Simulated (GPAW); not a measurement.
# FeNi (Cmmm): the Fe K absorption edge, part 2 of 3

Aim: the near-edge shape at the Fe K edge of FeNi (Cmmm), and what the core hole does to it.

GPAW 26.7.0; X-ray absorption from dipole matrix elements to empty bands, plane-wave PAW LDA.

So far. Step 2 (Ground state of the crystal): The mesh shows no gap, so the system is treated as a metal and the core electron is put at the Fermi level (neutral cell). Step 3 (Spectrum without a core hole, Fe atom 2): Main maxima below 30 eV (height): 3.3 eV (0.25), 8.8 eV (4.04), 10.8 eV (3.49) and 19.6 eV (0.62). A K edge sees empty p states.

## (5) Spectrum with XCH, Fe atom 2

The holes are 6.1 Å apart. In GPAW the data set carries the hole's charge, so charge=0 means a charged cell and charge=-1 a neutral one. The excited electron is kept in the cell, where it fills the lowest empty states and screens the hole. After the field has converged, empty bands are computed with the density fixed and the dipole matrix elements are summed.

Input file xas.py:

```python
import numpy as np
from ase import Atoms
from ase.parallel import parprint, paropen
from gpaw import GPAW, PW, FermiDirac, Mixer, MixerDif, setup_paths
from gpaw.test import gen
setup_paths.insert(0, '.')
gen('Fe', name='fch1s', xcname='LDA', corehole=(1, 0, 1), write_xml=True)
from gpaw.mpi import world
world.barrier()

atoms = Atoms('Ni8Fe8',
    cell=[[-1.437016, -5.943936, 0],
     [-4.311048, -1.981312, -3.949288],
     [4.311048, 1.981312, -3.949288]],
    scaled_positions=[[0.125, 0.5625, 0.9375],
     [0.125, 0.0625, 0.4375],
     [0.375, 0.1875, 0.3125],
     [0.625, 0.8125, 0.6875],
     [0.625, 0.3125, 0.1875],
     [0.875, 0.9375, 0.5625],
     [0.375, 0.6875, 0.8125],
     [0.875, 0.4375, 0.0625],
     [0, 0, 0],
     [0, 0.5, 0.5],
     [0.25, 0.625, 0.375],
     [0.5, 0.25, 0.75],
     [0.5, 0.75, 0.25],
     [0.75, 0.375, 0.625],
     [0.25, 0.125, 0.875],
     [0.75, 0.875, 0.125]],
    magmoms=[2.0, 2.0, 2.0, 2.0, 2.0, 2.0, 2.0, 2.0, 4.0, 4.0, 4.0, 4.0, 4.0, 4.0, 4.0, 4.0],
    pbc=True)
atoms.calc = calc = GPAW(legacy_gpaw=True, mode=PW(430, force_complex_dtype=True), xc='LDA', setups={8: 'fch1s'},
    kpts={'size': (4, 3, 3), 'gamma': True}, occupations=FermiDirac(0.1),
    charge=-1, mixer=MixerDif(0.05, 8, 50), maxiter=150,
    convergence={'density': 0.0001, 'eigenstates': 1e-6}, txt='scf.txt')
energy = atoms.get_potential_energy() + calc.get_reference_energy()
ef = calc.get_fermi_level()
out = dict(energy=energy, fermi=ef, forces=atoms.get_forces().tolist(), magmoms=atoms.get_magnetic_moments().tolist())
parprint(f'all-electron energy {energy:.4f} eV, Fermi level {ef:.4f} eV')
ev = np.array([[calc.get_eigenvalues(k, s) for k in range(len(calc.get_ibz_k_points()))] for s in range(calc.get_number_of_spins())])
out['homo'], out['lumo'], out['counts'] = ev[ev < ef].max(), ev[ev > ef].min(), sorted(set((ev < ef).sum((0, 2)).tolist()))
out['filled'] = (ev[:, 0] < ef).sum(1).tolist()

from ase.units import Ha
from gpaw.xas import dipole_matrix_elements
nb = int(calc.get_number_of_electrons() / 2) + 190
top, nb = nb, nb + 8 + nb // 12
nscf = calc.fixed_density(kpts={'size': (4, 3, 3), 'gamma': True}, nbands=nb,
    convergence={'bands': top, 'eigenstates': 5e-3}, maxiter=60, txt='nscf.txt')
cell = atoms.cell.array
ops = [cell.T @ U.T @ np.linalg.inv(cell.T) for U in nscf.wfs.kd.symmetry.op_scc]
E = np.arange(-6, 34, 0.1)
fwhm = np.interp(E, [4, 25], [1.25, 3.5])
Y, X, zero, highest = 0, 0, 1e9, 1e9
for spin in range(nscf.get_number_of_spins()):
    wfs = nscf.wfs
    mine = wfs.bd.get_slice()  # this rank's bands
    A = dipole_matrix_elements(wfs.setups[8])
    eps = np.zeros((wfs.kd.nibzkpts, nb))
    d = np.zeros((3, A.shape[1], wfs.kd.nibzkpts, nb), complex)
    for kpt in wfs.kpt_u:
        if kpt.s == spin and 8 in kpt.P_ani:
            eps[kpt.k, mine] = kpt.eps_n * Ha
            d[:, :, kpt.k, mine] = (kpt.weight * wfs.nspins / 2) ** 0.5 * np.inner(A, kpt.P_ani[8])
    world.sum(eps)
    world.sum(d)
    T = np.einsum('amkn,bmkn->abkn', d, d.conj()).real
    T = sum(np.einsum('ai,ijkn,bj->abkn', R, T, R) for R in ops) / len(ops)
    empty = eps > ef
    zero, highest = min(zero, eps[empty].min()), min(highest, eps[:, top - 1].min())
    lines = [(eps, T, empty)] if spin == 0 else lines + [(eps, T, empty)]
for eps, T, empty in lines:
    f = np.einsum('aakn->akn', T).reshape(3, -1)
    x = eps.ravel() - zero
    w = np.interp(x, E, fwhm) / 2.35482
    g = np.exp(-0.5 * ((E[:, None] - x) / w) ** 2) / (w * (2 * np.pi) ** 0.5)
    Y = Y + (f * empty.ravel()) @ g.T
    X = X + (f * ~empty.ravel()) @ g.T
out.update(E=E.round(2).tolist(), xas=Y.tolist(), xes=X.tolist(), zero=zero, valid=highest - zero, nk=len(eps), nb=nb)
for i in range(0, len(E), 10):
    parprint(f'{E[i]:7.2f}', *(f'{v:10.3e}' for v in Y[:, i]))
import json
with paropen('out.json', 'w') as f:
    json.dump(out, f)
```

Command:

```bash
> OMP_NUM_THREADS=1 mpirun -n 4 gpaw python xas.py
```

Numbers of over 12 decimals in the logs are rounded to 6 here.

What it wrote:

```text
Input parameters:
  charge: -1
  convergence: {density: 0.0001,
                eigenstates: 1e-06}
  kpts: {gamma: True,
         size: (4, 3, 3)}
  maxiter: 150
  mixer: {backend: pulay,
          beta: 0.05,
          method: difference,
          nmaxold: 8,
          weight: 50}
  mode: {ecut: 430.0,
         force_complex_dtype: True,
         name: pw}
  occupations: {fixmagmom: False,
                name: fermi-dirac,
                width: 0.1}
  setups: {8: fch1s}

Initialize ...

[... PAW data sets ...]

Reference energy: -599735.219341  # eV

Spin-polarized calculation.
Initial magnetic moment: 48.000000

[... convergence settings ...]
Symmetries present (total): 4
  [... symmetry matrices ...]

36 k-points: 4 x 3 x 3 Monkhorst-Pack grid + [1/8,0.000000,0.000000]
14 k-points in the irreducible part of the Brillouin zone
       k-points in crystal coordinates                weights
   0:     0.00000000    0.00000000    0.00000000          1/36
   1:     0.00000000    0.33333333   -0.33333333          2/36
   2:     0.00000000    0.33333333    0.00000000          4/36
   3:     0.00000000    0.33333333    0.33333333          2/36
   4:     0.25000000   -0.33333333    0.33333333          2/36
   5:     0.25000000    0.00000000    0.00000000          2/36
   6:     0.25000000    0.00000000    0.33333333          4/36
   7:     0.25000000    0.33333333   -0.33333333          2/36
   8:     0.25000000    0.33333333    0.00000000          4/36
   9:     0.25000000    0.33333333    0.33333333          4/36
          ...
  13:     0.50000000    0.33333333    0.33333333          2/36

Wave functions: Plane wave expansion
  Cutoff energy: 430.000 eV
  Number of coefficients (min, max): 3624, 3669
  Pulay-stress correction: 0.000000 eV/Ang^3 (de/decut=0.000000)
  Using FFTW library
  Wavefunction extrapolation:
    Improved wavefunction reuse through dual PAW basis

Occupation numbers: Fermi-Dirac:
  width: 0.1000  # eV

Eigensolver
   Davidson(niter=2)

Densities:
  Coarse grid: 30*30*30 grid
  Fine grid: 60*60*60 grid
  Total Charge: 0.000000

Density mixing:
  Method: difference
  Backend: pulay
  Linear mixing parameter: 0.05
  old densities: 8
  Width of damping distribution: 1.1
  Damping of long wavelength oscillations: 50

[... Hamiltonian set-up ...]
Number of atoms: 16
Number of atomic orbitals: 168
Number of bands in calculation: 149
Number of valence electrons: 193
Bands to converge: occupied

... initialized

Initializing position-dependent things.

Density initialized from atomic densities
Creating initial wave functions:
  149 bands from LCAO basis set

                     Fe

                        Ni
                    Ni
               Ni    Fe     Fe

           Ni   Fe     Fe
            Fe     Fe   Ni
       Fe           Ni
               Ni
           Ni

Atomic positions and initial magnetic moments

Positions:
   0 Ni     1.437016   -0.000000   -5.923932    ( 0.0000,  0.0000,  2.0000)
   1 Ni     1.437016   -0.000000   -1.974644    ( 0.0000,  0.0000,  2.0000)
   2 Ni     0.000000   -1.981312   -1.974644    ( 0.0000,  0.0000,  2.0000)
   3 Ni    -1.437016   -3.962624   -5.923932    ( 0.0000,  0.0000,  2.0000)
   4 Ni    -1.437016   -3.962624   -1.974644    ( 0.0000,  0.0000,  2.0000)
   5 Ni    -2.874032   -5.943936   -5.923932    ( 0.0000,  0.0000,  2.0000)
   6 Ni    -0.000000   -1.981312   -5.923932    ( 0.0000,  0.0000,  2.0000)
[...]
13 Fe     0.000000   -3.962624   -3.949288    ( 0.0000,  0.0000,  4.0000)
  14 Fe     2.874032   -0.000000   -3.949288    ( 0.0000,  0.0000,  4.0000)
  15 Fe    -4.311048   -5.943936   -3.949288    ( 0.0000,  0.0000,  4.0000)

Unit cell:
           periodic     x           y           z      points  spacing
  1. axis:    yes   -1.437016   -5.943936    0.000000    30     0.1600
[...]
Converged after 59 iterations.

Dipole moment: (0.000000, 0.000000, -0.000000) |e|*Ang

Total magnetic moment: (0.000000, 0.000000, 24.502295)
Local magnetic moments:
   0 Ni ( 0.000000,  0.000000,  0.641499)
   1 Ni ( 0.000000,  0.000000,  0.641499)
   2 Ni ( 0.000000,  0.000000,  0.662496)
   3 Ni ( 0.000000,  0.000000,  0.662496)
   4 Ni ( 0.000000,  0.000000,  0.662496)
   5 Ni ( 0.000000,  0.000000,  0.641499)
   6 Ni ( 0.000000,  0.000000,  0.662496)
   7 Ni ( 0.000000,  0.000000,  0.641499)
   8 Fe ( 0.000000,  0.000000,  1.698484)
   9 Fe ( 0.000000,  0.000000,  2.482560)
  10 Fe ( 0.000000,  0.000000,  2.500245)
  11 Fe ( 0.000000,  0.000000,  2.530878)
  12 Fe ( 0.000000,  0.000000,  2.530878)
  13 Fe ( 0.000000,  0.000000,  2.500245)
  14 Fe ( 0.000000,  0.000000,  2.530846)
  15 Fe ( 0.000000,  0.000000,  2.530846)

Energy contributions relative to reference atoms: (reference = -599735.219341)

Kinetic:       +144.362571
Potential:     -120.604954
External:        +0.000000
XC:            -213.044247
Entropy (-ST):   -0.601582
Local:           +1.559806
SIC:             +0.000000
--------------------------
Free energy:   -188.328406
Extrapolated:  -188.027615

Spin contamination: 11.902173 electrons
Showing only first 2 kpts
                      Up                     Down
 Kpt  Band  Eigenvalues  Occupancy  Eigenvalues  Occupancy
  0    94      7.83885    0.99998      9.85361    0.00009
  0    95      7.85816    0.99998      9.87659    0.00007
  0    96      7.89046    0.99997      9.88351    0.00007
  0    97      7.89603    0.99996      9.90956    0.00005

  1    94      7.82404    0.99998      9.61466    0.00096
  1    95      7.82943    0.99998      9.73308    0.00030
  1    96      7.87357    0.99997      9.78966    0.00017
  1    97      7.87880    0.99997      9.89496    0.00006

Fermi level: 8.92031

No gap
No difference between direct/indirect transitions

Forces in eV/Ang:
  0 Ni   -0.00357   -0.00671    0.09230
  1 Ni   -0.00357   -0.00671   -0.09230
  2 Ni   -0.01448    0.08013   -0.02166
  3 Ni    0.01448   -0.08013    0.02166
  4 Ni    0.01448   -0.08013   -0.02166
  5 Ni    0.00357    0.00671    0.09230
  6 Ni   -0.01448    0.08013    0.02166
[...]
13 Fe    0.00428    0.01087    0.00000
 14 Fe    0.01334    0.03754    0.00000
 15 Fe   -0.01334   -0.03754    0.00000
Scalar-relativistic atomic LDA calculation for Fe (Iron, Z=26)
Core hole in 1s state (1s occupation: 1.0)
600 radial gridpoints.
|------------------------------------------------|
|------------------------------------------------|
[... the atom generator's iteration count ...]

Energy contributions:
-------------------------
Kinetic:    +1017.191859
XC:           -46.144240
Potential:  -1978.893260
-------------------------
Total:      -1007.845641

state      eigenvalue         ekin         rmax
-----------------------------------------------
1s^1.0 :  -267.812489   339.542654        0.038
2s^2.0 :   -32.757975    64.605958        0.217
2p^6.0 :   -28.815929    64.226874        0.173
3s^2.0 :    -4.204234    14.362904        0.677
3p^6.0 :    -2.970751    12.917389        0.677
3d^6.0 :    -0.864258     8.881693        0.650
4s^2.0 :    -0.535768     1.777873        2.128
4p^0.0 :    -0.326687     1.191254        2.559
-----------------------------------------------
(units: Bohr and Hartree)

Generating PAW setup
Kinetic energy of the core from tauc = 967.165349
Cutoffs:
rc(s)=2.200
rc(p)=2.000
rc(d)=2.000
rc(vbar)=1.800
rc(comp)=2.000
rc(nct)=2.200

Kinetic energy of the core states: 960.345957
Charge: 1.0
Core electrons: 17.0
Valence electrons: 8.0
Pseudo-core charge: 0.606597
Shape function alpha=2.500
Pseudo-electron charge 4.166632
state    eigenvalue         norm
--------------------------------
4s(2) :    -0.535768     1.073068
*s    :     0.464232
4p(0) :    -0.326687     0.992560
*p    :     0.673313
3d(6) :    -0.864258     0.235650
*d    :     0.135742
--------------------------------

Diagonalizing with gridspacing h=0.050

state   all-electron     PAW
-------------------------------
4s:      -0.535768    -0.535906
4p:      -0.326687    -0.326805
3d:      -0.864258    -0.864759
*f:                   -0.021137
-------------------------------
all-electron energy -599923.2470 eV, Fermi level 8.9203 eV
  -6.00  7.085e-37  1.808e-36  1.352e-36
  -5.00  2.544e-28  6.161e-28  4.804e-28
  -4.00  2.775e-21  6.299e-21  5.150e-21
  -3.00  9.457e-16  1.984e-15  1.699e-15
  -2.00  1.059e-11  2.018e-11  1.783e-11
  -1.00  4.298e-09  7.241e-09  6.359e-09
  -0.00  8.225e-08  1.168e-07  9.283e-08
[...]
31.00  5.337e-07  5.241e-07  5.386e-07
  32.00  5.030e-07  5.050e-07  5.179e-07
  33.00  4.856e-07  4.703e-07  4.830e-07
```

Wall time 7.1 min (4 MPI ranks of AMD EPYC 9R14 (Zen 4), shared host); peak memory 0.96 GiB.

The Fe K spectrum, Fe atom 2, excited-electron core hole (neutral cell) (energy from the lowest empty level; intensity scaled to a mean of 1 over the first 20 eV; polarised curves are means over the symmetry-equivalent atoms):

| E (eV) | isotropic | ε ∥ x | ε ∥ y | ε ∥ z |
| --- | --- | --- | --- | --- |
| -2.0 | 0.00 | 0.00 | 0.00 | 0.00 |
| -1.5 | 0.00 | 0.00 | 0.00 | 0.00 |
| -1.0 | 0.01 | 0.01 | 0.02 | 0.02 |
| -0.5 | 0.08 | 0.06 | 0.10 | 0.09 |
| 0.0 | 0.24 | 0.20 | 0.28 | 0.23 |
| 0.5 | 0.38 | 0.35 | 0.46 | 0.32 |
| 1.0 | 0.45 | 0.45 | 0.55 | 0.35 |
| 1.5 | 0.50 | 0.50 | 0.59 | 0.41 |
| 2.0 | 0.53 | 0.53 | 0.58 | 0.49 |
| 2.5 | 0.55 | 0.54 | 0.54 | 0.57 |
| 3.0 | 0.58 | 0.55 | 0.54 | 0.65 |
| 3.5 | 0.59 | 0.57 | 0.55 | 0.67 |
| 4.0 | 0.58 | 0.58 | 0.53 | 0.64 |
| 4.5 | 0.55 | 0.54 | 0.55 | 0.58 |
| 5.0 | 0.49 | 0.45 | 0.54 | 0.49 |
| 5.5 | 0.44 | 0.41 | 0.48 | 0.42 |
| 6.0 | 0.43 | 0.43 | 0.43 | 0.44 |
| 6.5 | 0.48 | 0.48 | 0.44 | 0.53 |
| 7.0 | 0.56 | 0.55 | 0.50 | 0.63 |
| 7.5 | 0.63 | 0.65 | 0.58 | 0.67 |
| 8.0 | 0.73 | 0.79 | 0.69 | 0.71 |
| 8.5 | 0.87 | 0.95 | 0.84 | 0.81 |
| 9.0 | 1.00 | 1.06 | 0.99 | 0.95 |
| 9.5 | 1.09 | 1.09 | 1.11 | 1.07 |
| 10.0 | 1.14 | 1.06 | 1.19 | 1.16 |
| 10.5 | 1.18 | 1.09 | 1.23 | 1.23 |
| 11.0 | 1.25 | 1.19 | 1.26 | 1.29 |
| 11.5 | 1.31 | 1.33 | 1.28 | 1.31 |
| 12.0 | 1.35 | 1.42 | 1.30 | 1.33 |
| 12.5 | 1.36 | 1.41 | 1.34 | 1.33 |
| 13.0 | 1.34 | 1.32 | 1.39 | 1.32 |
| 13.5 | 1.29 | 1.19 | 1.40 | 1.28 |
| 14.0 | 1.24 | 1.11 | 1.37 | 1.23 |
| 14.5 | 1.21 | 1.11 | 1.31 | 1.20 |
| 15.0 | 1.22 | 1.19 | 1.26 | 1.20 |
| 15.5 | 1.26 | 1.32 | 1.24 | 1.24 |
| 16.0 | 1.34 | 1.45 | 1.26 | 1.31 |
| 16.5 | 1.42 | 1.55 | 1.32 | 1.41 |
| 17.0 | 1.50 | 1.60 | 1.40 | 1.49 |
| 17.5 | 1.55 | 1.62 | 1.48 | 1.56 |
| 18.0 | 1.59 | 1.63 | 1.56 | 1.59 |
| 18.5 | 1.63 | 1.63 | 1.64 | 1.62 |
| 19.0 | 1.67 | 1.63 | 1.71 | 1.67 |
| 19.5 | 1.70 | 1.64 | 1.75 | 1.73 |
| 20.0 | 1.73 | 1.64 | 1.75 | 1.79 |
| 20.5 | 1.71 | 1.62 | 1.70 | 1.81 |
| 21.0 | 1.65 | 1.58 | 1.61 | 1.76 |
| 21.5 | 1.55 | 1.49 | 1.50 | 1.65 |
| 22.0 | 1.42 | 1.38 | 1.39 | 1.50 |
| 22.5 | 1.29 | 1.25 | 1.29 | 1.33 |
| 23.0 | 1.18 | 1.15 | 1.21 | 1.17 |
| 23.5 | 1.09 | 1.07 | 1.14 | 1.06 |
| 24.0 | 1.03 | 1.02 | 1.08 | 0.99 |
| 24.5 | 1.00 | 1.00 | 1.04 | 0.96 |
| 25.0 | 0.99 | 0.99 | 1.01 | 0.98 |
| 25.5 | 1.00 | 0.99 | 0.99 | 1.02 |
| 26.0 | 1.02 | 1.01 | 0.99 | 1.07 |
| 26.5 | 1.06 | 1.05 | 1.00 | 1.12 |
| 27.0 | 1.11 | 1.11 | 1.04 | 1.17 |
| 27.5 | 1.16 | 1.18 | 1.09 | 1.21 |
| 28.0 | 1.21 | 1.26 | 1.14 | 1.23 |
| 28.5 | 1.25 | 1.32 | 1.19 | 1.24 |
| 29.0 | 1.28 | 1.36 | 1.23 | 1.26 |
| 29.5 | 1.30 | 1.37 | 1.26 | 1.27 |
| 30.0 | 1.31 | 1.36 | 1.28 | 1.29 |
| 30.5 | 1.31 | 1.33 | 1.28 | 1.31 |
| 31.0 | 1.29 | 1.30 | 1.28 | 1.31 |
| 31.5 | 1.27 | 1.26 | 1.26 | 1.29 |
| 32.0 | 1.24 | 1.22 | 1.23 | 1.26 |

Main maxima below 30 eV (height): 3.5 eV (0.59), 12.5 eV (1.36) and 20.1 eV (1.73). A K edge sees empty p states. The weak features of the first eV are p character mixed into the empty d bands; the main 4p edge lies above them.

The total-energy difference is 7091.36 eV.

## (6) Spectrum with FCH, Fe atom 2

The holes are 6.1 Å apart. In GPAW the data set carries the hole's charge, so charge=0 means a charged cell and charge=-1 a neutral one. The excited electron is left out and a uniform background balances the charge. After the field has converged, empty bands are computed with the density fixed and the dipole matrix elements are summed.

Changed against the first core-hole run: core hole to FCH.

Edit xas.py of step 5 so:

```diff
@@ -34,3 +34,3 @@
     kpts={'size': (4, 3, 3), 'gamma': True}, occupations=FermiDirac(0.1),
-    charge=-1, mixer=MixerDif(0.05, 8, 50), maxiter=150,
+    charge=0, mixer=MixerDif(0.05, 8, 50), maxiter=150,
     convergence={'density': 0.0001, 'eigenstates': 1e-6}, txt='scf.txt')
```

What it wrote:

```text
Input parameters:
  convergence: {density: 0.0001,
                eigenstates: 1e-06}
  kpts: {gamma: True,
         size: (4, 3, 3)}
  maxiter: 150
  mixer: {backend: pulay,
          beta: 0.05,
          method: difference,
          nmaxold: 8,
          weight: 50}
  mode: {ecut: 430.0,
         force_complex_dtype: True,
         name: pw}
  occupations: {fixmagmom: False,
                name: fermi-dirac,
                width: 0.1}
  setups: {8: fch1s}

Initialize ...

[... PAW data sets ...]

Reference energy: -599735.219341  # eV

Spin-polarized calculation.
[...]
iter: 148  -196.921358c  -4.99  -3.71    +25.3363
iter: 149  -196.924837c  -5.22  -3.47    +25.3556
iter: 150  -196.930234c  -4.53  -3.26    +25.4005

Did not converge!

Here are some tips:

1) Make sure the geometry and spin-state is physically sound.
2) Use less aggressive density mixing.
3) Solve the eigenvalue problem more accurately at each scf-step.
4) Use a smoother distribution function for the occupation numbers.
5) Try adding more empty states.
6) Use enough k-points.
7) Don't let your structure optimization algorithm take too large steps.
8) Solve the Poisson equation more accurately.
9) Better initial guess for the wave functions.

See details here:

Errorcode: 42
```

Wall time 12 min (4 MPI ranks); peak memory 0.39 GiB.

No converged result was reached; the numbers in the log don't describe the system.

The iterations didn't settle within their limit, so this step gives no result.

## (7) Reference energy of the supercell

The cell and mesh change for the next run, so it gets a reference energy of its own.

Input file scf.py:

```python
import numpy as np
from ase import Atoms
from ase.parallel import parprint, paropen
from gpaw import GPAW, PW, FermiDirac, Mixer, MixerDif, setup_paths
from gpaw.test import gen
setup_paths.insert(0, '.')
gen('Fe', name='nch1s', xcname='LDA', corehole=(1, 0, 0), write_xml=True)
from gpaw.mpi import world
world.barrier()

atoms = Atoms('Ni2Fe2',
    cell=[[2.874032, 0, 0],
     [0, -3.962624, 0],
     [-1.437016, 1.981312, -3.949288]],
    scaled_positions=[[0.25, 0.75, 0.5],
     [0.75, 0.25, 0.5],
     [0, 0, 0],
     [0.5, 0.5, 0]],
    magmoms=[2.0, 2.0, 4.0, 4.0],
    pbc=True)
atoms.calc = calc = GPAW(legacy_gpaw=True, mode=PW(430, force_complex_dtype=True), xc='LDA', setups={2: 'nch1s'},
    kpts={'size': (6, 6, 6), 'gamma': True}, occupations=FermiDirac(0.1),
    charge=0, mixer=MixerDif(0.05, 8, 50), maxiter=150,
    convergence={'density': 0.0001, 'eigenstates': 1e-6}, txt='scf.txt')
energy = atoms.get_potential_energy() + calc.get_reference_energy()
ef = calc.get_fermi_level()
out = dict(energy=energy, fermi=ef, forces=atoms.get_forces().tolist(), magmoms=atoms.get_magnetic_moments().tolist())
parprint(f'all-electron energy {energy:.4f} eV, Fermi level {ef:.4f} eV')
ev = np.array([[calc.get_eigenvalues(k, s) for k in range(len(calc.get_ibz_k_points()))] for s in range(calc.get_number_of_spins())])
out['homo'], out['lumo'], out['counts'] = ev[ev < ef].max(), ev[ev > ef].min(), sorted(set((ev < ef).sum((0, 2)).tolist()))
out['filled'] = (ev[:, 0] < ef).sum(1).tolist()
import json
with paropen('out.json', 'w') as f:
    json.dump(out, f)
```

Command:

```bash
> OMP_NUM_THREADS=1 mpirun -n 4 gpaw python scf.py
```

What it wrote:

```text
Input parameters:
  convergence: {density: 0.0001,
                eigenstates: 1e-06}
  kpts: {gamma: True,
         size: (6, 6, 6)}
  maxiter: 150
  mixer: {backend: pulay,
          beta: 0.05,
          method: difference,
          nmaxold: 8,
          weight: 50}
  mode: {ecut: 430.0,
         force_complex_dtype: True,
         name: pw}
  occupations: {fixmagmom: False,
                name: fermi-dirac,
[...]
<dir> UserWarning: Initial realspace grid (14,20,24) inconsistent with symmetries.
  warnings.warn(
<dir> UserWarning: Using symmetrized grid: (24,24,24).

  warnings.warn('Using symmetrized grid: ({},{},{}).\n'.format(*N_c))
<dir> UserWarning: Initial realspace grid (14,20,24) inconsistent with symmetries.
  warnings.warn(
<dir> UserWarning: Using symmetrized grid: (24,24,24).

  warnings.warn('Using symmetrized grid: ({},{},{}).\n'.format(*N_c))
all-electron energy -151753.6336 eV, Fermi level 8.9561 eV
[key lines of the parts left out:]
Converged after 22 iterations.
Dipole moment: (-0.000000, -0.000000, 0.000000) |e|*Ang
Free energy:    -36.640857
Fermi level: 8.95611
```

Elapsed: 35 s, on 4 MPI ranks; peak memory 0.36 GiB.

[end of part 2 of 3]

[Banner, clock and machine lines of the logs are left out without a mark of their own.]

[Logs are printed without paths, hosts, clocks, repeated set-up lines and the standing remarks that a program may print on its own settings, such as how far it seeks lower states.]

[Hosts, paths, dates, database ids (printed as entryN), source tags and the programs' standing remarks are cut or masked in the printed files.]

[Lists of maxima count a maximum above −3 eV only where it reaches 4 % of the highest in the window and stands out from its surroundings by 2 % of it (1.5 % where it reaches 55 %); shoulders and weaker maxima are passed over, and of the rest the first, up to two pre-edge ones and the few strongest are named.]
